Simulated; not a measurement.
# ZrSe2/ZrSe2 (1T multilayer): a band-gap study from LDA to G0W0 at the band limit

Wanted: the gap of ZrSe2/ZrSe2 (1T multilayer) by functionals, hybrids and G0W0, carried to the basis limit, with what remains uncertain.

Main program and level: unnamed code; density functionals, hybrids, G0W0, plane waves, PAW.

## (1) The starting structure

The cell holds 6 atoms: 2 Zr and 4 Se. Cell: a = 3.790 Å, b = 3.790 Å, c = 46.000 Å, α = 90.0°, β = 90.0°, γ = 120.0°. Regions: layer 1 (ZrSe2), 3 atoms (1 Zr and 2 Se); layer 2 (ZrSe2), 3 atoms (1 Zr and 2 Se). Vacuum lies along c.

The start is a generated structure, not a measured one. The Coulomb interaction is cut off across the vacuum.

## (2) Relaxing the structure

Gaps follow bond lengths, so the structure is brought to rest first.

This step: DFT, LDA, plane waves, PAW; PAW set soft_1.

input.yaml

```yaml
crystal:
  lattice:
    - [3.79, 0.0, 0.0]
    - [-1.895, 3.2822362803, 0.0]
    - [0.0, 0.0, 46.0]
  atoms:
    - { symbol: Zr, position: [0.0, 0.0, 0.4319565218] }
    - { symbol: Se, position: [0.3333333333, 0.6666666667, 0.4663043478] }
    - { symbol: Se, position: [0.6666666667, 0.3333333333, 0.3976086956] }
    - { symbol: Zr, position: [0.0, 0.0, 0.5680434782] }
    - { symbol: Se, position: [0.3333333333, 0.6666666667, 0.6023913044] }
    - { symbol: Se, position: [0.6666666667, 0.3333333333, 0.5336956522] }
  periodic: [true, true, false]
kpoints:
  mp_grid: { grid: [6, 6, 1] }
hamiltonian:
  xc: lda
  pseudopotentials: { kind: paw, paw: { folder: soft_1 }, xc_functional: pbe }
scf:
  occupations: { method: fermi_dirac, width: 0.02 }
relax:
  f_tol: 0.01
  max_steps: 100
  cell: {}
```

The run is started by

```console
> dft run input.yaml --threads 4 --pin off --max-ram 17510MiB --backend cpu --events-out ev --progress --plain --runs-dir out
```

Numbers of over 12 decimals in the logs are rounded to 6 here.

What it wrote:

```text
Engine: dft, aarch64-unknown-linux-gnu
Pseudopotentials: kind: paw
Pseudopotential: Zr, paw, valence charge 12, recommended cutoff 420 eV (normal), soft_1/Zr.paw
Pseudopotential: Se, paw, valence charge 16, recommended cutoff 420 eV (normal), soft_1/Se.paw
Functional definition: SPW92
  exchange = slater_x
  correlation = pw_c
Crystal: 6 atoms, lattice volume = 572.225 Å³
Basis set: ecut = 420 eV, 11205 PW (Γ)
Bands: 53, of which v1, the nominal top of the filled ones, is band 44 counted from 1 (43 counted from 0)
Symmetry: 12 space group operations
Space group: P-3m1 (ITA 164), of the structure as read, at distance tolerance 8.3e-5 Å
k-points: 7 of 36
Non-local potential: Zr, projectors of the file, l = 0: 3, l = 1: 2, l = 2: 2, l = 3: 1
Non-local potential: Se, projectors of the file, l = 0: 2, l = 1: 2, l = 2: 3, l = 3: 1
PAW form: soft (Blöchl's): semilocal exchange-correlation on the pseudo side does not see the compensation charge
PAW frozen core: Zr, regenerated for the run's functional, and the local potential with it (the file was generated under x = pbe(κ = 0.804, μ = 0.219515), c = pbe(β = 0.066725))
PAW frozen core: Se, regenerated for the run's functional, and the local potential with it (the file was generated under x = pbe(κ = 0.804, μ = 0.219515), c = pbe(β = 0.066725))
PAW one-centre angular grid: Zr, 590 points (default); XC on 64 Gauss nodes
PAW one-centre angular grid: Se, 590 points (default); XC on 64 Gauss nodes
Initial density: superposition of atomic densities (neutral atoms: chi_scale 0, normalization atom)
Initial wavefunctions: pseudopotential atomic-orbital guess
Functional: x = slater, c = lda
SCF iter   1: F=—  HF=-29696.973099 eV  |F-HF|=—  |Δ(HF+E_count)|=         —  Δρ=2.02e-2  dr2=3.63e0  ethr=3.10e-3  ⟨swp⟩=15.0  Hψ=1898  notcnv=0
preconditioner: auto → Resta (q_TF=auto, 1.997 Å⁻¹)  ε∞=2.2  [insulator: Δε(μ)=1.027 eV  Ē_g=8.146 eV  σ=0.020 eV  W_gap=1.00  n_scr=82 (ndim 8)  ℏωp=8.8 eV  f_vac=0.714  D(μ)=0.00/eV (n_scr^D=0)  ε∞_Penn≈2.2  vacuum switching on, ρ_ref=4.8e-3 e/Å³]
SCF iter   2: F=—  HF=-29695.929832 eV  |F-HF|=—  |Δ(HF+E_count)|=    1.04e0  Δρ=8.05e-3  dr2=6.56e-1  ethr=3.10e-3  ⟨swp⟩=4.3  Hψ=788  notcnv=0  defer=21
SCF iter   3: F=—  HF=-29695.823367 eV  |F-HF|=—  |Δ(HF+E_count)|=   1.06e-1  Δρ=4.82e-3  dr2=2.16e-1  ethr=7.45e-4  ⟨swp⟩=3.4  Hψ=631  notcnv=0  defer=21
SCF iter   4: F=—  HF=-29695.784880 eV  |F-HF|=—  |Δ(HF+E_count)|=   3.85e-2  Δρ=1.63e-3  dr2=1.57e-2  ethr=2.46e-4  ⟨swp⟩=3.7  Hψ=616  notcnv=0  defer=21
SCF iter   5: F=—  HF=-29695.787924 eV  |F-HF|=—  |Δ(HF+E_count)|=   3.04e-3  Δρ=8.12e-4  dr2=4.17e-2  ethr=1.79e-5  ⟨swp⟩=3.4  Hψ=757  notcnv=0  defer=21
[...]
basis re-selected at this cell: Δ(F+E_penalty+E_count) = +5.851e-4 eV, ΔP = +0.001 N/m vs the last step (what re-selecting the basis moved, of the pressure what is left beyond the Pulay correction that the steps carried, after the strain that the cell walked since its last selection, with what the two solves' SCF thresholds leave and, on support functions, any second-order correction that the steps lacked; it is no measure of the basis error at this ecutwfc). The dense FFT grid was sized anew with the basis: this SCF ran on 25×25×320 points, the steps before it on 27×27×320, so part of this shift can come from that change (see relax.cell in the input reference). [rest of the remark cut]
SCF converged after 7 iterations
Free energy (F): -29695.903102 eV
Harris-Foulkes:  -29695.903102 eV  (|F-HF|=6.55e-11)
Internal energy: -29695.902690 eV  (E = F + TS)
E sigma→0 (E₀):  -29695.902896 eV
Entropy (-TS):   -0.000412 eV (-0.069 meV/atom)
Fermi energy:    -5.557857 eV
--- Per-component energies (eV) ---
  E_band       = -3071.563384
  E_kinetic    = 1081.037474
  E_local      = -464448.561292  (includes V_loc(G=0)·N_el)
  E_nonlocal   = -1247.692142
  E_hartree    = 231622.603767
  E_xc         = -648.817515
  E_vxc        = -730.547608  (∫ρ·V_xc dr)
  E_paw        = -13900.142566  (= ΣΔE_a)
  E_vpaw       = -971.007259  (= ΣTr[D̂ρ^β])
  E_aug_tail   = -0.001543  (compensation charges beyond the density's cutoff)
  E_ewald      = 217836.060887
  E_core_change = 9.610240  (= ΣΔE_core)
  E_smearing   = -0.000412  (= −TS)
  E_closure    = -0.000000  (closes the sum)
  Σ components = -29695.903102   (vs F -29695.903102, Δ=0.00e0)
--- Forces (eV/Å), atoms counted from 1 ---
  atom   1  Zr    -0.00000000     0.00000000     0.00058728
  atom   2  Se    -0.00000000     0.00000000     0.00022377
  atom   3  Se     0.00000000    -0.00000000     0.00080783
  atom   4  Zr     0.00000000    -0.00000000    -0.00058728
  atom   5  Se    -0.00000000     0.00000000    -0.00080783
  atom   6  Se    -0.00000000    -0.00000000    -0.00022377
  max |Σ_I F_I| component: 2.31e-18 eV/Å
--- 2D stress c σ (N/m, compression-positive) ---
        0.003687      -0.000000      -0.000000
       -0.000000       0.003687      -0.000000
       -0.000000      -0.000000       0.000000
  P = ½ c Tr σ = 0.0037 N/m
--- Relaxed structure (6 steps of the walk, 5 accepted, 1 SCFs on fresh bases) ---
  F+E_penalty+E_count = -29695.90310223 eV   max|allowed force component| = 8.078e-4 eV/Å   (the final SCF, on the basis selected at the relaxed cell)
  cell:  # Å, volume = 549.0987 Å³
    - [3.712624, 0, 0]
    - [-1.856312, 3.215227, 0]
    - [0, 0, 46.0]
  atoms:
    - { symbol: Zr, position: [0, 0, 0.435321] }
    - { symbol: Se, position: [0.333333, 0.666667, 0.469504] }
    - { symbol: Se, position: [0.666667, 0.333333, 0.401304] }
    - { symbol: Zr, position: [0, 0, 0.564679] }
    - { symbol: Se, position: [0.333333, 0.666667, 0.598696] }
    - { symbol: Se, position: [0.666667, 0.333333, 0.530496] }
```

It took 20 s on 4 threads of Arm Neoverse V2, shared host; peak memory 1.1 GiB.

Relaxation path:

| step | energy less that of the first step (eV) | largest force component (eV/Å) | volume (Å³) |
| --- | --- | --- | --- |
| 1 | 0.0000 | 0.4961 | 572.23 |
| 2 | 0.0166 | 0.8776 | 547.40 |
| 3 | -0.1125 | 0.1269 | 548.83 |
| 4 | -0.1192 | 0.0114 | 549.39 |
| 5 | -0.1195 | 0.0227 | 549.14 |
| 6 | -0.1196 | 0.0009 | 549.10 |
| 7* | -0.1190 | 0.0008 | 549.10 |

Relaxation steps marked * repeat the geometry before them on a plane-wave basis chosen anew for their cell, so energy and pressure can jump there. Relaxation step 2 was tried and not accepted.

The run keeps the 12 symmetry operations that it works with, so distortions that break them were not tested.

| cell as run | before | after | change |
| --- | --- | --- | --- |
| a (Å) | 3.790 | 3.713 | -2.0 % |
| b (Å) | 3.790 | 3.713 | -2.0 % |

The atoms that moved most (Å, along periodic axes as changes of fractional coordinates times the final cell, across vacuum about the mean position):

| atom | dx | dy | dz | length |
| --- | --- | --- | --- | --- |
| Se3 | 0.000 | 0.000 | 0.170 | 0.170 |
| Se5 | 0.000 | 0.000 | -0.170 | 0.170 |
| Zr4 | 0.000 | 0.000 | -0.155 | 0.155 |
| Zr1 | 0.000 | 0.000 | 0.155 | 0.155 |
| Se2 | 0.000 | 0.000 | 0.147 | 0.147 |
| Se6 | 0.000 | 0.000 | -0.147 | 0.147 |

Final coordinates:

```cif
data_structure
_symmetry_space_group_name_H-M 'P 1'
_symmetry_Int_Tables_number 1
_cell_length_a 3.7126
_cell_length_b 3.7126
_cell_length_c 46.0000
_cell_angle_alpha 90.000
_cell_angle_beta 90.000
_cell_angle_gamma 120.000
_cell_volume 549.10
loop_
_atom_site_label
_atom_site_type_symbol
_atom_site_fract_x
_atom_site_fract_y
_atom_site_fract_z
_atom_site_occupancy
Zr1 Zr 0.00000 0.00000 0.43532 1
Se2 Se 0.33333 0.66667 0.46950 1
Se3 Se 0.66667 0.33333 0.40130 1
Zr4 Zr 0.00000 0.00000 0.56468 1
Se5 Se 0.33333 0.66667 0.59870 1
Se6 Se 0.66667 0.33333 0.53050 1
```

## (3) LDA bands

The cheap functional maps the bands first; the places of the edges decide which points the dearer methods must see.

The cell differs from the one that the last finished run ended in (c 46.000 → 41.400 Å).

input.yaml

```yaml
crystal:
  lattice:
    - [3.7126241146, 0.0, 0.0]
    - [-1.8563120573, 3.2152267979, 0.0]
    - [0.0, 0.0, 41.4]
  atoms:
    - { symbol: Zr, position: [0.0, 0.0, 0.4281342289] }
    - { symbol: Se, position: [0.3333333333, 0.6666666667, 0.4661160946] }
    - { symbol: Se, position: [0.6666666667, 0.3333333333, 0.39033827] }
    - { symbol: Zr, position: [0.0, 0.0, 0.5718657711] }
    - { symbol: Se, position: [0.3333333333, 0.6666666667, 0.60966173] }
    - { symbol: Se, position: [0.6666666667, 0.3333333333, 0.5338839054] }
  periodic: [true, true, false]
kpoints:
  mp_grid: { grid: [6, 6, 1] }
  band_path:
    path:
      - [0, 0, 0]
      - [0.5, 0, 0]
      - [0.3333333333333, 0.3333333333333, 0]
      - [0, 0, 0]
    npoints: 10
hamiltonian:
  xc: lda
  pseudopotentials: { kind: paw, paw: { folder: soft_1 }, xc_functional: pbe }
scf:
  occupations: { method: fermi_dirac, width: 0.02 }
  n_extra_bands: 6
output:
  eigenvalues: true
  forces: true
  stress: true
  write_density: true
  write_potential: true
  elf: true
  volumetric_format: npy
```

What it wrote:

```text
[...]
Crystal: 6 atoms, lattice volume = 494.189 Å³
Basis set: ecut = 420 eV, 9715 PW (Γ)
Bands: 50, of which v1, the nominal top of the filled ones, is band 44 counted from 1 (43 counted from 0)
Symmetry: 12 space group operations
[...]
k-points: 7 of 36
[...]
SCF iter   1: F=—  HF=-29697.035562 eV  |F-HF|=—  |Δ(HF+E_count)|=         —  Δρ=2.10e-2  dr2=3.25e0  ethr=3.10e-3  ⟨swp⟩=10.7  Hψ=1668  notcnv=0
[...]
SCF iter   9: F=-29695.903107 eV  HF=-29695.903107 eV  |F-HF|=4.81e-9  |Δ(HF+E_count)|=   2.48e-7  Δρ=2.79e-6  dr2=2.67e-8  ethr=1.14e-10  ⟨swp⟩=23.7  Hψ=3532  notcnv=0
SCF 1 converged in 9 iterations: F = -29695.903107 eV  dr2 = 2.67e-8
[...]
NSCF: frozen V_eff on 31 k-points
WARN: The output density's exchange-correlation potential varies sharply where the density is thin. Do not read a vacuum level from v_tot or v_xc, or from such a field of the output density. On a cell that repeats whose density bears no net charge and no dipole along the vacuum's axis use v_es (v_loc + v_h of the components); under efield.dipole_correction with no amplitude use v_es + v_field, which holds any externa [...]
SCF converged after 9 iterations
Free energy (F): -29695.903107 eV
[...]
Internal energy: -29695.902695 eV  (E = F + TS)
E sigma→0 (E₀):  -29695.902901 eV
Entropy (-TS):   -0.000412 eV (-0.069 meV/atom)
Fermi energy:    -5.557883 eV
[...]
--- Forces (eV/Å), atoms counted from 1 ---
  atom   1  Zr     0.00000000    -0.00000000     0.00063157
  atom   2  Se    -0.00000000    -0.00000000     0.00017966
  atom   3  Se     0.00000000     0.00000000     0.00080723
  atom   4  Zr     0.00000000     0.00000000    -0.00063157
  atom   5  Se     0.00000000    -0.00000000    -0.00080723
  atom   6  Se    -0.00000000     0.00000000    -0.00017966
  max |Σ_I F_I| component: 2.31e-18 eV/Å
--- 2D stress c σ (N/m, compression-positive) ---
        0.003413       0.000000       0.000000
       -0.000000       0.003413       0.000000
        0.000000       0.000000       0.000000
  P = ½ c Tr σ = 0.0034 N/m
--- Band table (eV; the first three rows and the last of 7) ---
  k-point 0: bands = [... 40 lower, -5.7857, -5.7857, -5.6382, -5.6382, -4.6838, -4.6838, -4.6609, -4.6609, ... 2 higher]
  k-point 1: bands = [... 40 lower, -6.7754, -6.5328, -6.3602, -6.1217, -4.7423, -4.7242, -3.8699, -3.8406, ... 2 higher]
  k-point 2: bands = [... 40 lower, -7.3197, -6.9497, -6.7318, -6.6588, -5.2661, -5.1549, -3.2712, -3.1990, ... 2 higher]
  k-point 6: bands = [... 40 lower, -8.0489, -7.8456, -7.8456, -7.5999, -3.8716, -3.8363, -3.4482, -3.4482, ... 2 higher]
```

Run time: 7.1 s. Hardware: 4 threads; peak memory 1 GiB.

Numbers from this step:

```yaml
filled_bands: 44
gap: 0.1689 eV
valence_top_at: Γ
conduction_bottom_at: M
least_direct_gap: 0.9544 eV
cell_height: 41.4 Å
thickness_between_outer_atoms: 9.080 Å
ionisation_potential_top_face: 5.638 eV
electron_affinity_top_face: 5.469 eV
```

The gap is indirect, with the least direct gap 0.79 eV higher.

Electronic bands along the path, in eV, zero at the top of the highest nominally filled band:

| point | band 41 | band 42 | band 43 | band 44 | band 45 | band 46 | band 47 | band 48 |
| --- | --- | --- | --- | --- | --- | --- | --- | --- |
| Γ | -0.15 | -0.15 | 0.00 | 0.00 | 0.95 | 0.95 | 0.98 | 0.98 |
| halfway | -1.20 | -1.20 | -1.01 | -0.70 | 0.62 | 0.68 | 2.13 | 2.20 |
| M | -2.06 | -1.30 | -1.29 | -1.03 | 0.17 | 0.30 | 2.61 | 2.62 |
| halfway | -2.44 | -2.11 | -1.86 | -1.56 | 0.97 | 1.20 | 2.53 | 2.57 |
| K | -2.41 | -2.21 | -2.21 | -1.96 | 1.77 | 1.80 | 2.19 | 2.19 |
| halfway | -1.94 | -1.91 | -1.05 | -0.89 | 1.17 | 1.30 | 1.62 | 1.83 |
| Γ | -0.15 | -0.15 | 0.00 | 0.00 | 0.95 | 0.95 | 0.98 | 0.98 |

ELF in the ca plane at fractional y = 0.000, with atoms of Zr within 0.2 Å of it. It is the smooth field of the valence electrons, not physical close to the nuclei.

Ten even steps from '0' (0.00) to '9' (0.74), each cell a mean:
```
00000000000000000001116978931110000111398796
00000000000000000123423899623431001343269983
00000000000000001367863333247863003687423333
00000000000000014689997312489985115899842137
00000000000000025899998533799996116999973358
00000000000000024799998423699996116999963248
00000000000000012578985222368974114798632225
00000000000000001245642577425642002465247752
00000000000000000012215999931210000121399995
00000000000000000000017935940000000000495397
```
Columns run along c (16.0 Å, from fractional 0.22 to 0.60 of the cell), rows up along a (3.7 Å). Atoms in or near the plane, at fractional coordinates: Zr at (0.43, 0.00), Zr at (0.57, 0.00).

Valence density in the ca plane at fractional y = 0.000, with atoms of Zr within 0.2 Å of it. It is the smooth field of the valence electrons, not physical close to the nuclei.

Values in e/Å³, 6 rows by 16 columns, each cell a mean:
```
0.0 0.0 0.0 0.0 0.0 0.0 0.0 0.1 2.2 2.4 0.1 0.0 0.0 0.1 2.4 2.2
0.0 0.0 0.0 0.0 0.0 0.0 0.1 0.2 0.4 0.5 0.2 0.1 0.1 0.2 0.5 0.4
0.0 0.0 0.0 0.0 0.0 0.0 0.1 0.4 0.2 0.2 0.4 0.1 0.1 0.4 0.2 0.2
0.0 0.0 0.0 0.0 0.0 0.0 0.1 0.3 0.2 0.2 0.3 0.1 0.1 0.3 0.2 0.2
0.0 0.0 0.0 0.0 0.0 0.0 0.1 0.2 0.8 0.9 0.2 0.1 0.1 0.2 0.9 0.8
0.0 0.0 0.0 0.0 0.0 0.0 0.0 0.1 2.7 2.8 0.1 0.0 0.0 0.1 2.8 2.7
```
Columns run along c (16.0 Å, from fractional 0.22 to 0.60 of the cell), rows up along a (3.7 Å). Atoms in or near the plane, at fractional coordinates: Zr at (0.43, 0.00), Zr at (0.57, 0.00).

## (4) LDA+SOC

The many-body steps leave out spin-orbit coupling, so its effect is taken from a two-component run, with twice the bands.

This step: DFT, LDA with spin-orbit coupling, plane waves, PAW; PAW set soft_1.

Edit input.yaml of step 3 so:

```diff
@@ -16,14 +16,13 @@
   band_path:
-    path:
-      - [0, 0, 0]
-      - [0.5, 0, 0]
-      - [0.3333333333333, 0.3333333333333, 0]
-      - [0, 0, 0]
-    npoints: 10
+    path: [[0.0, 0.0, 0.0], [0.5, 0.0, 0.0], [0.3333333333, 0.3333333333, 0.0]]
+    npoints: 1
 hamiltonian:
   xc: lda
-  pseudopotentials: { kind: paw, paw: { folder: soft_1 }, xc_functional: pbe }
+  pseudopotentials: { kind: paw_fr, paw: { folder: soft_1 }, xc_functional: pbe }
 scf:
   occupations: { method: fermi_dirac, width: 0.02 }
-  n_extra_bands: 6
+  n_extra_bands: 12
+magnetization:
+  noncollinear: true
+  spin_orbit: true
 output:
@@ -32,5 +31 @@
   stress: true
-  write_density: true
-  write_potential: true
-  elf: true
-  volumetric_format: npy
```

What it wrote:

```text
[...]
non-collinear run that drives no moment, with spin-orbit: no starting moment large enough to seed its density (crystal.atoms[].spin), no starting occupations that ask for one, no magnetisation constraint and no magnetic field, so the semilocal B_xc is pinned to zero
Crystal: 6 atoms, lattice volume = 494.189 Å³
Basis set: ecut = 420 eV, 9715 PW (Γ)
[...]
k-point 1: bands = [... 84 lower, -6.3889, -6.3889, -6.0770, -6.0770, -4.7366, -4.7366, -4.7192, -4.7192, ... 8 higher]
  k-point 2: bands = [... 84 lower, -6.8287, -6.8287, -6.5674, -6.5674, -5.2603, -5.2603, -5.1502, -5.1502, ... 8 higher]
  k-point 6: bands = [... 84 lower, -7.8165, -7.8165, -7.5977, -7.5977, -3.8650, -3.8650, -3.8303, -3.8303, ... 8 higher]
[key lines of the parts left out:]
SCF converged after 11 iterations
Magnetization: |M| = 0.0000 μB,  M = (+0.0000, +0.0000, +0.0000) μB
Free energy (F): -29698.169716 eV
Fermi energy:    -5.490290 eV
P = ½ c Tr σ = -0.2077 N/m
```

Run time: 33 s. Hardware: 4 threads; peak memory 2.9 GiB.

This step gave:

```
gap                             : 0.01563 eV
valence top at                  : Γ
conduction bottom at            : M
least direct gap                : 0.7985 eV
ionisation potential (top face) : 5.479 eV
electron affinity (top face)    : 5.464 eV
```

The gap by band count is 0.02 eV. The coupling has all but closed it or inverted the bands, so the difference from LDA may be no measure of the shift.

## (5) HSE06

The screened hybrid is the usual rung above semilocal functionals: a quarter of exact exchange, cut off beyond a few ångström.

This step: DFT, HSE06, plane waves, PAW; PAW set soft_1.

input.yaml, the sections that differ from step 4:

```yaml
hamiltonian:
  xc: hse06
  pseudopotentials: { kind: paw, paw: { folder: soft_1 } }
scf:
  occupations: { method: fixed }
  n_extra_bands: 6
output:
  eigenvalues: true
# crystal, kpoints: as in step 4
# magnetization: removed
```

What it wrote:

```text
[...]
davidson cushion auto → on  (no smearing: the cushion is to keep the highest requested band from converging to the state above it; pin scf.eigensolver.cushion to override)
Crystal: 6 atoms, lattice volume = 494.189 Å³
Basis set: ecut = 420 eV, 9715 PW (Γ)
Bands: 50, of which v1, the nominal top of the filled ones, is band 44 counted from 1 (43 counted from 0)
Symmetry: 12 space group operations
[...]
k-points: 7 of 36
[...]
k-point 0: bands = [... 40 lower, -6.1139, -6.1139, -5.9579, -5.9579, -4.1832, -4.1832, -4.1587, -4.1587, ... 2 higher]
  k-point 1: bands = [... 40 lower, -7.1764, -6.8719, -6.6782, -6.4641, -4.2544, -4.2471, -3.3189, -3.3025, ... 2 higher]
  k-point 2: bands = [... 40 lower, -7.7856, -7.4024, -7.1651, -7.0773, -4.8369, -4.7330, -2.6015, -2.5236, ... 2 higher]
  k-point 6: bands = [... 40 lower, -8.6318, -8.4033, -8.4033, -8.1898, -3.2529, -3.2036, -2.8026, -2.8026, ... 2 higher]
  the weakly bound empty levels are not read free of the cell's end (exact_exchange)
[key lines of the parts left out:]
Free energy (F): -30263.260631 eV
Fermi energy:    -5.957923 eV
```

The job ended after 2.4 min (4 threads; peak memory 8.7 GiB).

Numbers from this step:

| Quantity | Value |
| --- | --- |
| gap | 0.8830 eV |
| valence top at | Γ |
| conduction bottom at | M |
| least direct gap | 1.775 eV |
| ionisation potential (top face) | 5.958 eV |
| electron affinity (top face) | 5.075 eV |

The gap stands +0.71 eV against LDA.

(Part 1 of 2 ends here.)

[Paths, hosts, dates, memory and timing lines, banners, echoed tables and standing remarks are left out of the program output.]

[Logs are printed without paths, hosts, clocks, repeated set-up lines and the standing remarks that a program may print on its own settings, such as how far it seeks lower states.]

[Runs of the session that timed out or met a known fault of the program may be left out.]

[Cells called generated may have been cut or substituted from an entry of the Crystallography Open Database or the Materials Project.]

[Hosts, paths, dates, database ids (printed as entryN), source tags and the programs' standing remarks are cut or masked in the printed files.]
